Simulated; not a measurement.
Records of electronic-structure calculations.

```cif
data_iro2
_symmetry_space_group_name_H-M 'P 1'
_symmetry_Int_Tables_number 1
_cell_length_a 3.1353
_cell_length_b 3.1353
_cell_length_c 19.7987
_cell_angle_alpha 90.000
_cell_angle_beta 90.000
_cell_angle_gamma 120.000
_cell_volume 168.55
loop_
_atom_site_label
_atom_site_type_symbol
_atom_site_fract_x
_atom_site_fract_y
_atom_site_fract_z
_atom_site_occupancy
O1 O 0.66667 0.33333 0.45458 1
Ir2 Ir 0.00000 0.00000 0.50000 1
O3 O 0.33333 0.66667 0.54542 1
_calc_subject '1T-IrO2 monolayer in a perpendicular field'
_calc_method 'plane-wave DFT, PBE-D3(BJ), built-in PAW (set soft_1); PAW set soft_1 (and 1 further level or step)'
_calc_program 'unnamed code'
_calc_settings_of_one_run 'cutoff 420 eV, 18×18×1 k-mesh, smearing width 0.02585 eV, 1 layers, stack 1T-IrO2 monolayer, PAW set soft 1'
_calc_cost '4 runs, 3.1 min in all on 2 threads of Arm Neoverse N1, shared host (the runs of this entry)'
_calc_notes 'The program’s warnings: xc potential rough in thin density. The first relaxation ran with spin and lost its moment, and the later runs have none; other magnetic states were not tried. Spin-orbit coupling is left out, which matters for the bands of elements this heavy.'
_calc_gap_without_field 'none'
_calc_work_function_upper_face '6.32 eV'
_calc_equivalent_conductor_thickness_atoms_held '2.93 Å'
```

[Logs are printed without paths, hosts, clocks, repeated set-up lines and the standing remarks that a program may print on its own settings, such as how far it seeks lower states.]

[Hosts, paths, dates, database ids (printed as entryN), source tags and the programs' standing remarks are cut or masked in the printed files.]

[Maps of the electrostatic potential energy from the program leave out the sawtooth potential of an applied field or a dipole correction, so their vacuum need not be flat; planar profiles and work functions include it.]
